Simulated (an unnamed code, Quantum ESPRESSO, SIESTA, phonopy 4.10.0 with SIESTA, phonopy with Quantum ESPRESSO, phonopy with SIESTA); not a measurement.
# BeGe (Pm-3m): converging finite-displacement phonons, part 2 of 2

Aim: how the phonons of BeGe (Pm-3m) from displaced cells move with one setting.

Quantum ESPRESSO 7.5; DFT PBE, plane waves, GBRV ultrasoft pseudopotentials (first level; the others are named where they enter).

So far, highest optical zone-centre mode (no LO-TO term) (cm⁻¹): step 5 (force constants by phonopy, Quantum ESPRESSO PBE (own cell)) 169; step 16 (force constants by phonopy, shift 0.05 Å) 167; step 19 (force constants by phonopy, shift 0.1 Å) 265.

The structure was built from a prototype and need not be the compound's stable phase.

## Step 21: Forces on displaced atoms, shift 0.2 Å

The input, forces.py:

```python
import os
import numpy as np
from ase.io import read, write
from ase.units import Rydberg
from ase.calculators.siesta import Siesta
from ase.calculators.siesta.parameters import Species
from glob import glob

def calculator(label):
    return Siesta(label='siesta', directory=label, command='mpirun -n 4 siesta < PREFIX.fdf > PREFIX.out', xc='PBE', basis_set='DZP',
                  energy_shift=0.002 * Rydberg, mesh_cutoff=800 * Rydberg, spin='non-polarized', pseudo_path=os.path.abspath('pseudo'), symlink_pseudos=True,
                  species=[Species(symbol=e, basis_set='DZP', pseudopotential=e + '.psml') for e in ['Be', 'Ge']],
                  fdf_arguments={'kgrid.MonkhorstPack': ['14 0 0 0.0', '0 14 0 0.0', '0 0 14 0.0'], 'SCF.DM.Tolerance': 1e-6, 'MaxSCFIterations': 200, 'SCF.MustConverge': True,
                                 'ElectronicTemperature': '0.1 eV', 'SCF.Mixer.Weight': 0.2, 'SCF.Mixer.History': 8, 'Diag.ParallelOverK': True, 'PAO.Polarization.NonPerturbative': True,
                                 'Grid.CellSampling': ['0.5 0.5 0.0', '0.5 0.0 0.5', '0.0 0.5 0.5']})

forces = []
for name in sorted(glob('POSCAR-*')):
    atoms = read(name, format='vasp')
    atoms.calc = calculator(name.replace('POSCAR', 'disp'))
    forces.append(atoms.get_forces())
    print(name, 'energy', round(atoms.get_potential_energy(), 6), 'eV  largest force', round(float(abs(forces[-1]).max()), 5), 'eV/A', flush=True)
np.save('forces.npy', np.array(forces))
```

The input, POSCAR:

```
Be Ge
 1.0000000000000000
     3.0292337000000020    0.0000000000000000    0.0000000000000000
     0.0000000000000000    3.0292337000000020    0.0000000000000000
     0.0000000000000000    0.0000000000000000    3.0292337000000020
 Be  Ge 
   1   1
Direct
  0.0000000000000000  0.0000000000000000  0.0000000000000000
  0.5000000000000000  0.5000000000000000  0.5000000000000000
```

The input, displace.py:

```python
import phonopy
from phonopy.interface.calculator import read_crystal_structure, write_supercells_with_displacements

cell, info = read_crystal_structure('POSCAR', interface_mode='vasp')
ph = phonopy.Phonopy(cell, supercell_matrix=[1, 1, 1], primitive_matrix='P')
ph.generate_displacements(distance=0.2)
write_supercells_with_displacements('vasp', ph.supercell, ph.supercells_with_displacements)
ph.save('phonopy_disp.yaml')
print(len(ph.supercells_with_displacements), 'displaced supercells of', len(ph.supercell), 'atoms')
```

On the command line:

```console
python displace.py
python forces.py
```

The largest force component is 0.28 eV/Å.

## Step 22: From forces to phonons, shift 0.2 Å

The input, phonons.py:

```python
import numpy as np
import phonopy

ph = phonopy.load('phonopy_disp.yaml', produce_fc=False, is_nac=False)
f = np.load('forces.npy')
ph.forces = f - f.mean(axis=1, keepdims=True)
ph.produce_force_constants()
ph.symmetrize_force_constants()
ph.run_qpoints([[0, 0, 0]])
print('THz', np.round(ph.qpoints.frequencies[0], 3))
ph.set_irreps([0, 0, 0], degeneracy_tolerance=0.05)
ph.show_irreps()
```

On the command line:

```console
python phonons.py
```

The highest optical mode goes from 169 cm⁻¹ in the first run to 216 cm⁻¹ in the same cell.

## Step 23: The two compared: Quantum ESPRESSO PBE GBRV ultrasoft 45 (own cell) and SIESTA PBE DZP, shift 0.2 A

Worked out from the results:

| Item | Value |
| --- | --- |
| root-mean-square difference | 47.38 cm⁻¹ |
| largest difference | 47.38 cm⁻¹ |

Optical modes, paired by symmetry label. Frequencies side by side, by row:

| q (reciprocal lattice) | mode | Quantum ESPRESSO PBE GBRV ultrasoft 45 (own cell) (cm⁻¹) | SIESTA PBE DZP, shift 0.2 A (cm⁻¹) |
| --- | --- | --- | --- |
| 0 0 0 | 4 | 168.9 | 216.3 |
| 0 0 0 | 5 | 168.9 | 216.3 |
| 0 0 0 | 6 | 168.9 | 216.3 |

The largest difference on the solved modes is 47.4 cm⁻¹, 28 % of the first level's highest frequency, on a mode that goes from 169 to 216 cm⁻¹.

## Step 24: All levels side by side

Results are set side by side.

Optical modes at the zone centre, no LO-TO term. Levels:

```
                                            level  volume (Å³/atom)  highest (cm⁻¹)  median (cm⁻¹)  lowest optical (cm⁻¹)  imaginary modes
Quantum ESPRESSO PBE GBRV ultrasoft 45 (own cell)              13.9           168.9          168.9                  168.9                0
                     SIESTA PBE DZP, shift 0.02 A              13.9          -297.3         -297.3                 -297.3                3
                    SIESTA PBE DZP, shift 0.001 A              13.9          -342.9         -342.9                 -342.9                3
                    SIESTA PBE DZP, shift 0.005 A              13.9          -348.5         -348.5                 -348.5                3
                     SIESTA PBE DZP, shift 0.05 A              13.9             167            167                    167                0
                      SIESTA PBE DZP, shift 0.1 A              13.9           265.2          265.2                  265.2                0
                      SIESTA PBE DZP, shift 0.2 A              13.9           216.3          216.3                  216.3                0
```

The highest mode spans -348.5 to 265.2 cm⁻¹ over the rows.

## Step 25: What came out

```json
{"space group after relaxation": "Pm-3m", "highest and lowest optical mode, Quantum ESPRESSO PBE GBRV ultrasoft 45 (own cell)": "169 and 169 cm⁻¹", "highest and lowest optical mode, SIESTA PBE DZP, shift 0.02 A": "-297 and -297 cm⁻¹", "highest and lowest optical mode, SIESTA PBE DZP, shift 0.001 A": "-343 and -343 cm⁻¹", "highest and lowest optical mode, SIESTA PBE DZP, shift 0.005 A": "-348 and -348 cm⁻¹", "highest and lowest optical mode, SIESTA PBE DZP, shift 0.05 A": "167 and 167 cm⁻¹", "highest and lowest optical mode, SIESTA PBE DZP, shift 0.1 A": "265 and 265 cm⁻¹", "highest and lowest optical mode, SIESTA PBE DZP, shift 0.2 A": "216 and 216 cm⁻¹", "highest optical zone-centre mode (no LO-TO term) (first level)": "168.9 cm⁻¹"}
```

No other member holds the modes within 2 cm⁻¹ of shift 0.02 A; the nearest moves one by 45.6 cm⁻¹, so the series doesn't show convergence. Against the plane-wave reference shift 0.02 A misses by 276 % of its highest frequency (root mean square), an offset that the series doesn't resolve (program, basis, potentials); shift 0.05 A comes nearer, at 1.1 %. With Quantum ESPRESSO PBE the optical modes of BeGe at the zone centre lie at 169 cm⁻¹, so it is stable at Γ. Only SIESTA PBE DZP, shift 0.02 A, SIESTA PBE DZP, shift 0.001 A and SIESTA PBE DZP, shift 0.005 A have imaginary modes at the zone centre. All members share one cell. Only the limit of small shifts gives harmonic frequencies; anharmonic terms grow as the square of the shift, soonest in soft modes. Linewidths and thermal expansion are left out. In a metal the frequencies hang on the k mesh and the smearing, most of all near Kohn anomalies. The structure is a hypothetical one, built on a prototype. The electrons are smeared by 0.1 eV in the forces, which acts like an electron temperature; in a metal or semimetal, modes can move by several per cent with it and with the k mesh.

[Host names and launcher messages were left out of these logs when they were recorded.]

[Logs are printed without paths, hosts, clocks, repeated set-up lines and the standing remarks that a program may print on its own settings, such as how far it seeks lower states.]

[Hosts, paths, dates, database ids (printed as entryN), source tags and the programs' standing remarks are cut or masked in the printed files.]
